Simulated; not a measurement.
**Simulated STM of Rh(100)-(3x1)-Bi surface alloy**

Wanted: filled- and empty-state images of Rh(100)-(3x1)-Bi surface alloy.

Method: plane-wave DFT, PBE, built-in PAW, in the first sound run; inputs show where later runs differ.

Report form: the programs' logs are mostly left out.

## (1) The structure

The cell holds 12 atoms: 11 Rh and 1 Bi. Cell: a = 8.061 Å, b = 2.687 Å, c = 23.096 Å, α = 90.0°, β = 90.0°, γ = 90.0°. Vacuum lies along c.

## (2) Relaxing the slab

The structure is relaxed first, because levels and dipoles at a surface follow the positions of the outer atoms.

input.yaml reads:

```yaml
crystal:
  lattice:
    - [8.0610173055, 0.0, 0.0]
    - [0.0, 2.6870057685, 0.0]
    - [0.0, 0.0, 23.096]
  atoms:
    - { symbol: Rh, position: [0.16666667, 0.5, 0.3680290959] }
    - { symbol: Rh, position: [0.5, 0.5, 0.3680290959] }
    - { symbol: Rh, position: [0.83333333, 0.5, 0.3680290959] }
    - { symbol: Rh, position: [0.0, 0.0, 0.4502944233] }
    - { symbol: Rh, position: [0.33333333, 0.0, 0.4502944233] }
    - { symbol: Rh, position: [0.66666667, 0.0, 0.4502944233] }
    - { symbol: Rh, position: [0.16666667, 0.5, 0.5325597506] }
    - { symbol: Rh, position: [0.5, 0.5, 0.5325597506] }
    - { symbol: Rh, position: [0.83333333, 0.5, 0.5325597506] }
    - { symbol: Rh, position: [0.0, 0.0, 0.6148250779] }
    - { symbol: Rh, position: [0.33333333, 0.0, 0.6148250779] }
    - { symbol: Bi, position: [0.66666667, 0.0, 0.6319709041] }
kpoints:
  mp_grid: { grid: [4, 10, 1] }
hamiltonian:
  xc: pbe
scf:
  occupations: { method: fermi_dirac, width: 0.1 }
  convergence: { dr2_threshold: 1.0e-08 }
efield:
  axis: 3
  dipole_correction: true
  ramp_position: 0.97
  ramp_width: 0.06
relax:
  f_tol: 0.015
  max_steps: 90
  constraints: [{ sites: [0, 1, 2, 3, 4, 5] }]
output:
  write_potential: true
  write_density: true
  volumetric_format: npy
```

Started as:

```
> dft run input.yaml --threads 4 --pin off --max-ram 6144MiB --backend cpu --events-out ev --progress --plain --runs-dir out
```

The job ended after 1.9 min (4 threads of Intel Xeon Platinum 8223CL at 3.00GHz (Skylake/Cascade Lake), shared host; peak memory 1.9 GiB; 6.8 min of CPU time).

The steps of the relaxation:

| step | energy less that of the first step (eV) | largest force component (eV/Å) |
| --- | --- | --- |
| 1 | 0.0000 | 0.5755 |
| 2 | -0.0576 | 0.2049 |
| 3 | -0.0654 | 0.0319 |
| 4 | -0.0657 | 0.0091 |

The run keeps the 4 symmetry operations that it works with, so distortions that break them were not tested.

The atoms that moved most (Å):

| atom | dx | dy | dz | length |
| --- | --- | --- | --- | --- |
| Bi12 | 0.000 | 0.000 | 0.166 | 0.166 |
| Rh10 | 0.036 | 0.000 | -0.009 | 0.037 |
| Rh11 | -0.036 | 0.000 | -0.009 | 0.037 |
| Rh8 | 0.022 | 0.000 | 0.027 | 0.035 |
| Rh9 | -0.022 | 0.000 | 0.027 | 0.035 |
| Rh7 | 0.000 | 0.000 | 0.006 | 0.006 |

Numbers from this step:

```yaml
energy_at_zero_smearing: -82822.2537 eV
work_function_upper_face: 4.229 eV
work_function_lower_face: 5.043 eV
dipole_along_the_normal: 0.09743 e·Å
step_between_the_vacuum_levels: -0.8139 eV
```

The relaxation took 4 steps and lowered the energy by 0.066 eV; the largest force on the free atoms ends at 0.0091 eV/Å.

The work function of the upper face is 4.23 eV.

## (3) Images and spectra

This step: plane-wave DFT, PBE, built-in PAW; Tersoff-Hamann images.

In the Tersoff-Hamann model the current follows the density of the states between the Fermi level and the bias, at the tip's place. That density is a faint tail, so the mesh is dense, empty bands are added and converged tightly, and narrow windows give the spectrum.

input.yaml reads:

```yaml
crystal:
  lattice:
    - [8.0610173055, 0.0, 0.0]
    - [0.0, 2.6870057685, 0.0]
    - [0.0, 0.0, 23.096]
  atoms:
    - { symbol: Rh, position: [0.1666666667, 0.5, 0.3680290959] }
    - { symbol: Rh, position: [0.5000000017, 0.5, 0.3680290959] }
    - { symbol: Rh, position: [0.8333333317, 0.5, 0.3680290959] }
    - { symbol: Rh, position: [1.7e-09, 0.0, 0.4502944233] }
    - { symbol: Rh, position: [0.3333333317, 0.0, 0.4502944233] }
    - { symbol: Rh, position: [0.6666666667, 0.0, 0.4502944233] }
    - { symbol: Rh, position: [0.1666666667, 0.5, 0.5328400981] }
    - { symbol: Rh, position: [0.5026709291, 0.5, 0.5337337742] }
    - { symbol: Rh, position: [0.8306624042, 0.5, 0.5337337742] }
    - { symbol: Rh, position: [0.0044391037, 0.0, 0.6144570299] }
    - { symbol: Rh, position: [0.3288942296, 0.0, 0.6144570299] }
    - { symbol: Bi, position: [0.6666666667, 0.0, 0.63914432] }
kpoints:
  mp_grid: { grid: [8, 22, 1] }
hamiltonian:
  xc: pbe
scf:
  occupations: { method: fermi_dirac, width: 0.05 }
  convergence: { dr2_threshold: 1.0e-09 }
  n_extra_bands: 25
efield:
  axis: 3
  dipole_correction: true
  ramp_position: 0.97
  ramp_width: 0.06
output:
  band_densities:
    - { e_range: [-0.05, 0] }
    - { e_range: [-0.4, 0] }
    - { e_range: [-1.2, 0] }
    - { e_range: [0, 0.05] }
    - { e_range: [0, 0.4] }
    - { e_range: [0, 1.2] }
    - { e_range: [-2.0, -1.8] }
    - { e_range: [-1.8, -1.6] }
    - { e_range: [-1.6, -1.4] }
    - { e_range: [-1.4, -1.2] }
    - { e_range: [-1.2, -1.0] }
    - { e_range: [-1.0, -0.8] }
    - { e_range: [-0.8, -0.6] }
    - { e_range: [-0.6, -0.4] }
    - { e_range: [-0.4, -0.2] }
    - { e_range: [-0.2, 0.0] }
    - { e_range: [0.0, 0.2] }
    - { e_range: [0.2, 0.4] }
    - { e_range: [0.4, 0.6] }
    - { e_range: [0.6, 0.8] }
    - { e_range: [0.8, 1.0] }
    - { e_range: [1.0, 1.2] }
    - { e_range: [1.2, 1.4] }
    - { e_range: [1.4, 1.6] }
    - { e_range: [1.6, 1.8] }
    - { e_range: [1.8, 2.0] }
  band_residual_tolerance: 0.0001
  dos: { projected: true, e_range: [-5, 4] }
  write_potential: true
  write_density: true
  volumetric_format: npy
```

The job ended after 3.2 min (4 threads; peak memory 4.1 GiB; 12 min of CPU time).

Numbers from this step:

```yaml
energy_at_zero_smearing: -82822.2470 eV
work_function_upper_face: 4.248 eV
work_function_lower_face: 5.051 eV
dipole_along_the_normal: 0.09610 e·Å
decay_constant_at_minus_0p05_v: 1.171 Å⁻¹
decay_constant_at_minus_0p4_v: 1.152 Å⁻¹
decay_constant_at_minus_1p2_v: 1.173 Å⁻¹
decay_constant_at_plus_0p05_v: 1.175 Å⁻¹
decay_constant_at_plus_0p4_v: 1.121 Å⁻¹
decay_constant_at_plus_1p2_v: 1.023 Å⁻¹
step_between_the_vacuum_levels: -0.8028 eV
```

Tip height over the top atom over a1 and a2. Constant current at the density 3.579e-06 e/Å^3, sample bias +0.05 V.

Ten even steps from '0' (3.21 Å) to '9' (3.77 Å):
```
321111112333457899999875433
221100112233456899999865433
221100112233456899999865433
221100112223456789998765432
211000011223356789998765332
111000011122346789998764322
110000001122346789998764322
110000001112345789998754321
110000001112345789998754321
110000001112345789998754321
110000001122346789998764322
111000011122346789998764322
211000011223356789998765332
221100112223456789998765432
221100112233456899999865433
221100112233456899999865433
321111112333457899999875433
322111122334457899999875443
```
Columns: a1 from 0 to 0.963; rows upwards: a2 from 0 to 0.944.

Tip height over the top atom over a1 and a2. Constant current at the density 3.238e-05 e/Å^3, sample bias +0.4 V.

Values in Å, 12 rows by 16 columns, each cell a mean:
```
3.41 3.40 3.39 3.39 3.40 3.41 3.43 3.47 3.54 3.64 3.69 3.69 3.63 3.54 3.46 3.43
3.41 3.39 3.38 3.38 3.40 3.41 3.42 3.46 3.54 3.63 3.69 3.69 3.63 3.53 3.46 3.42
3.39 3.38 3.37 3.37 3.38 3.39 3.41 3.45 3.53 3.63 3.69 3.68 3.63 3.52 3.44 3.41
3.38 3.37 3.36 3.36 3.37 3.38 3.40 3.44 3.52 3.62 3.68 3.68 3.62 3.52 3.43 3.39
3.37 3.36 3.35 3.35 3.36 3.37 3.38 3.43 3.52 3.62 3.68 3.68 3.62 3.51 3.42 3.38
3.37 3.36 3.35 3.35 3.36 3.37 3.38 3.43 3.51 3.62 3.68 3.67 3.61 3.51 3.42 3.38
3.37 3.36 3.35 3.35 3.36 3.37 3.38 3.43 3.52 3.62 3.68 3.68 3.61 3.51 3.42 3.38
3.38 3.37 3.36 3.36 3.37 3.38 3.39 3.43 3.52 3.62 3.68 3.68 3.62 3.51 3.43 3.39
3.39 3.38 3.37 3.37 3.38 3.39 3.40 3.45 3.53 3.63 3.69 3.68 3.62 3.52 3.44 3.40
3.40 3.39 3.38 3.38 3.39 3.40 3.42 3.46 3.54 3.63 3.69 3.69 3.63 3.53 3.45 3.42
3.41 3.40 3.39 3.39 3.40 3.41 3.43 3.47 3.54 3.64 3.69 3.69 3.63 3.54 3.46 3.43
3.42 3.40 3.39 3.39 3.40 3.42 3.43 3.47 3.55 3.64 3.70 3.69 3.64 3.54 3.46 3.43
```
Columns: a1 from 0 to 0.963; rows upwards: a2 from 0 to 0.944.

Tip height over the top atom over a1 and a2. Constant current at the density 4.840e-06 e/Å^3, sample bias -0.05 V.

Ten even steps from '_' (3.25 Å) to '@' (3.77 Å):
```
....................::::--==**##%%@@@@@@%%##**==--::::
........____..........::--==**##%%@@@@@@%%##**==--::..
......________........::--==**##%%@@@@@@%%##**==--::..
......________........::--==**##%%@@@@@@%%##**==--::..
....____________........::==**##%%@@@@@@%%##**==::....
..________________......::==**##%%@@@@@@%%##**==::....
____________________....::==++##%%@@@@@@%%##++==::....
____________________....::==++##%%@@@@@@%%##++==::....
______________________..::==++##%%@@@@@@%%##++==::..__
____________________....::==++##%%@@@@@@%%##++==::....
____________________....::==++##%%@@@@@@%%##++==::....
..________________......::==**##%%@@@@@@%%##**==::....
....____________........::==**##%%@@@@@@%%##**==::....
......________........::--==**##%%@@@@@@%%##**==--::..
......________........::--==**##%%@@@@@@%%##**==--::..
........____..........::--==**##%%@@@@@@%%##**==--::..
....................::::--==**##%%@@@@@@%%##**==--::::
....................::::--==**##%%@@@@@@%%##**==--::::
```
Columns: a1 from 0 to 0.963; rows upwards: a2 from 0 to 0.944.

Tip height over the top atom over a1 and a2. Constant current at the density 3.478e-05 e/Å^3, sample bias -0.4 V.

Values in Å, 12 rows by 16 columns, each cell a mean:
```
3.41 3.37 3.33 3.33 3.37 3.42 3.45 3.50 3.56 3.64 3.68 3.68 3.63 3.55 3.49 3.45
3.41 3.36 3.33 3.33 3.37 3.41 3.45 3.49 3.56 3.63 3.68 3.68 3.63 3.55 3.49 3.45
3.40 3.36 3.32 3.32 3.36 3.40 3.44 3.49 3.55 3.63 3.68 3.67 3.63 3.54 3.48 3.44
3.39 3.35 3.31 3.31 3.35 3.40 3.43 3.48 3.55 3.63 3.67 3.67 3.62 3.54 3.48 3.43
3.39 3.34 3.30 3.30 3.34 3.39 3.43 3.47 3.54 3.62 3.67 3.67 3.62 3.54 3.47 3.43
3.38 3.34 3.30 3.30 3.34 3.39 3.43 3.47 3.54 3.62 3.67 3.66 3.62 3.53 3.47 3.42
3.38 3.34 3.30 3.30 3.34 3.39 3.43 3.47 3.54 3.62 3.67 3.67 3.62 3.54 3.47 3.43
3.39 3.34 3.31 3.31 3.35 3.39 3.43 3.48 3.55 3.62 3.67 3.67 3.62 3.54 3.47 3.43
3.40 3.35 3.32 3.32 3.36 3.40 3.44 3.48 3.55 3.63 3.68 3.67 3.63 3.54 3.48 3.44
3.41 3.36 3.32 3.33 3.37 3.41 3.45 3.49 3.56 3.63 3.68 3.68 3.63 3.55 3.48 3.44
3.41 3.37 3.33 3.33 3.37 3.42 3.45 3.49 3.56 3.64 3.68 3.68 3.63 3.55 3.49 3.45
3.41 3.37 3.33 3.34 3.38 3.42 3.45 3.50 3.56 3.64 3.69 3.68 3.64 3.55 3.49 3.45
```
Columns: a1 from 0 to 0.963; rows upwards: a2 from 0 to 0.944.

Density over a1 and a2. Constant height 3.5 Å over the top atom, sample bias -0.4 V.

Values in units of 1e-5 e/Å³, 12 rows by 16 columns, each cell a mean:
```
2.8 2.6 2.4 2.4 2.6 2.9 3.1 3.4 4.0 4.8 5.4 5.4 4.8 3.9 3.4 3.1
2.8 2.6 2.4 2.4 2.6 2.8 3.1 3.4 4.0 4.8 5.4 5.3 4.7 3.9 3.4 3.1
2.8 2.5 2.3 2.3 2.5 2.8 3.0 3.4 3.9 4.7 5.3 5.3 4.7 3.9 3.3 3.0
2.7 2.5 2.3 2.3 2.5 2.7 3.0 3.3 3.9 4.6 5.2 5.2 4.6 3.8 3.3 3.0
2.7 2.4 2.2 2.2 2.5 2.7 3.0 3.3 3.8 4.6 5.2 5.1 4.6 3.8 3.3 3.0
2.7 2.4 2.2 2.2 2.4 2.7 3.0 3.3 3.8 4.6 5.2 5.1 4.5 3.8 3.2 2.9
2.7 2.4 2.2 2.2 2.4 2.7 3.0 3.3 3.8 4.6 5.2 5.1 4.6 3.8 3.3 3.0
2.7 2.5 2.3 2.3 2.5 2.7 3.0 3.3 3.9 4.6 5.2 5.2 4.6 3.8 3.3 3.0
2.8 2.5 2.3 2.3 2.5 2.8 3.0 3.4 3.9 4.7 5.3 5.3 4.7 3.8 3.3 3.0
2.8 2.5 2.3 2.3 2.6 2.8 3.1 3.4 3.9 4.7 5.4 5.3 4.7 3.9 3.4 3.1
2.8 2.6 2.4 2.4 2.6 2.9 3.1 3.4 4.0 4.8 5.4 5.4 4.8 3.9 3.4 3.1
2.9 2.6 2.4 2.4 2.6 2.9 3.1 3.5 4.0 4.8 5.4 5.4 4.8 3.9 3.4 3.1
```
Columns: a1 from 0 to 0.963; rows upwards: a2 from 0 to 0.944.

Table of local density of states 4 A over the top atom by energy, zero at the Fermi level; values in e/(Å³ eV):

| energy (eV) | mean over the cell | over Bi (atom 12) | over Rh (atom 10) |
| --- | --- | --- | --- |
| -1.90 | 4.6e-6 | 7.0e-6 | 3.5e-6 |
| -1.70 | 5.8e-6 | 1.3e-5 | 3.0e-6 |
| -1.50 | 4.7e-6 | 8.0e-6 | 3.4e-6 |
| -1.30 | 1.0e-5 | 1.8e-5 | 7.0e-6 |
| -1.10 | 9.5e-6 | 1.1e-5 | 9.3e-6 |
| -0.90 | 2.1e-5 | 2.0e-5 | 2.2e-5 |
| -0.70 | 2.0e-5 | 2.6e-5 | 1.9e-5 |
| -0.50 | 2.0e-5 | 2.4e-5 | 1.9e-5 |
| -0.30 | 2.8e-5 | 4.1e-5 | 2.4e-5 |
| -0.10 | 2.7e-5 | 4.2e-5 | 2.2e-5 |
| -0.03 | 3.0e-5 | 5.4e-5 | 2.2e-5 |
| 0.03 | 2.2e-5 | 4.1e-5 | 1.6e-5 |
| 0.10 | 2.1e-5 | 3.4e-5 | 1.7e-5 |
| 0.30 | 3.2e-5 | 4.6e-5 | 2.7e-5 |
| 0.50 | 3.3e-5 | 4.6e-5 | 2.9e-5 |
| 0.70 | 6.2e-5 | 1.2e-4 | 3.9e-5 |
| 0.90 | 7.3e-5 | 1.5e-4 | 4.2e-5 |
| 1.10 | 8.4e-5 | 1.6e-4 | 5.5e-5 |
| 1.30 | 9.3e-5 | 1.6e-4 | 6.4e-5 |
| 1.50 | 1.2e-4 | 2.2e-4 | 7.8e-5 |
| 1.70 | 9.5e-5 | 1.9e-4 | 5.4e-5 |
| 1.90 | 1.6e-4 | 2.6e-4 | 1.3e-4 |

States from -0.05 to 0 eV. Table of planar mean of the window's density by height over the top atom:

| height over the top atom (Å) | planar mean of the window's density (e/Å³) |
| --- | --- |
| 1.50 | 4.2e-4 |
| 1.75 | 2.5e-4 |
| 2.00 | 1.5e-4 |
| 2.25 | 8.4e-5 |
| 2.50 | 4.8e-5 |
| 2.75 | 2.7e-5 |
| 3.00 | 1.5e-5 |
| 3.25 | 8.6e-6 |
| 3.50 | 4.8e-6 |
| 3.75 | 2.7e-6 |
| 4.00 | 1.5e-6 |
| 4.25 | 8.4e-7 |
| 4.50 | 4.6e-7 |
| 4.75 | 2.6e-7 |
| 5.00 | 1.4e-7 |
| 5.25 | 7.9e-8 |
| 5.50 | 4.4e-8 |
| 5.75 | 2.4e-8 |
| 6.00 | 1.4e-8 |
| 6.25 | 7.6e-9 |
| 6.50 | 4.3e-9 |
| 6.75 | 2.4e-9 |

Projected DOS per atom over height of the atomic layer and energy from the Fermi level. Layers: Rh3 Rh3 Rh3 Rh2 Bi from below.

Ten even steps from '_' (0.15 states/eV) to '@' (2.43 states/eV), each cell a mean:
```
__________
__________
________..
________..
________..
________::
..______..
::::::::..
####**++..
##****##..
@@**++%%__
@@==++%%__
%%==**##__
%%====%%__
%%----##..
%%####@@..
######**..
====**==__
++==++++::
++++****--
==**++==..
--%%##::..
```
Columns: height of the atomic layer (Å) from 8.5 to 14.8 (not evenly spaced); rows upwards: energy from the Fermi level (eV) from -4.97 to 3.92.

Band density in the ca plane at fractional y = 0.000, with atoms of Rh and Bi within 0.2 Å of it.

Ten steps, logarithmic in the rise over the least value, from '0' (0.000 Å⁻³) to '9' (0.083 Å⁻³), each cell a mean:
```
00011101467965300025788753200000000000000000
00111110136753101003577542100000000000000000
00111111013431001101344321100000000000000000
00111111012321001111122211000000000000000000
00111111125642001111122111110000000000000000
00111111247864200001221222210000000000000000
00001101478987310001221222211000000000000000
00001001479997410001221222211000000000000000
00011111257964200001221222210000000000000000
00111111135652001111122111110000000000000000
00111111013321001111122211100000000000000000
00111111013421001101344321100000000000000000
00111110135752101002576542100000000000000000
00011101367965200015788753200000000000000000
00001001478987310026999864210000000000000000
00111111356865200025888753100000000000000000
00112111135652101113566532100000000000000000
01122111023421011111233322100000000000000000
01122111013321011111223322100000000000000000
00112111125642101113566532100000000000000000
00111111246865200025788653100000000000000000
00001001478987310026999863210000000000000000
```
Columns run along c (16.0 Å, from fractional 0.28 to 0.97 of the cell), rows up along a (8.1 Å). Atoms in or near the plane, at fractional coordinates: Rh at (0.45, 0.00), Rh at (0.45, 0.33), Rh at (0.45, 0.67), Rh at (0.61, 0.00), Rh at (0.61, 0.33), Bi at (0.64, 0.67).

Band density in the ca plane at fractional y = 0.000, with atoms of Rh and Bi within 0.2 Å of it.

Values in Å⁻³, 12 rows by 16 columns, each cell a mean:
```
0.00 0.01 0.01 0.08 0.14 0.01 0.01 0.16 0.16 0.01 0.00 0.00 0.00 0.00 0.00 0.00
0.00 0.01 0.01 0.01 0.02 0.00 0.01 0.02 0.03 0.00 0.00 0.00 0.00 0.00 0.00 0.00
0.00 0.01 0.01 0.02 0.04 0.01 0.01 0.01 0.01 0.01 0.00 0.00 0.00 0.00 0.00 0.00
0.00 0.01 0.01 0.13 0.21 0.01 0.00 0.01 0.01 0.01 0.00 0.00 0.00 0.00 0.00 0.00
0.00 0.01 0.01 0.08 0.15 0.01 0.00 0.01 0.01 0.01 0.00 0.00 0.00 0.00 0.00 0.00
0.00 0.01 0.01 0.01 0.02 0.01 0.01 0.01 0.01 0.00 0.00 0.00 0.00 0.00 0.00 0.00
0.00 0.01 0.01 0.02 0.04 0.01 0.01 0.04 0.05 0.01 0.00 0.00 0.00 0.00 0.00 0.00
0.00 0.01 0.01 0.13 0.20 0.01 0.01 0.27 0.23 0.02 0.00 0.00 0.00 0.00 0.00 0.00
0.00 0.01 0.01 0.08 0.15 0.01 0.01 0.23 0.17 0.02 0.00 0.00 0.00 0.00 0.00 0.00
0.00 0.01 0.01 0.01 0.02 0.01 0.01 0.02 0.03 0.01 0.00 0.00 0.00 0.00 0.00 0.00
0.00 0.01 0.01 0.02 0.04 0.01 0.01 0.05 0.05 0.01 0.00 0.00 0.00 0.00 0.00 0.00
0.00 0.01 0.01 0.12 0.21 0.01 0.01 0.32 0.24 0.02 0.00 0.00 0.00 0.00 0.00 0.00
```
Columns run along c (16.0 Å, from fractional 0.28 to 0.97 of the cell), rows up along a (8.1 Å). Atoms in or near the plane, at fractional coordinates: Rh at (0.45, 0.00), Rh at (0.45, 0.33), Rh at (0.45, 0.67), Rh at (0.61, 0.00), Rh at (0.61, 0.33), Bi at (0.64, 0.67).

[end of part 1 of 2]

[Logs are printed without paths, hosts, clocks, repeated set-up lines and the standing remarks that a program may print on its own settings, such as how far it seeks lower states.]

[Hosts, paths, dates, database ids (printed as entryN), source tags and the programs' standing remarks are cut or masked in the printed files.]
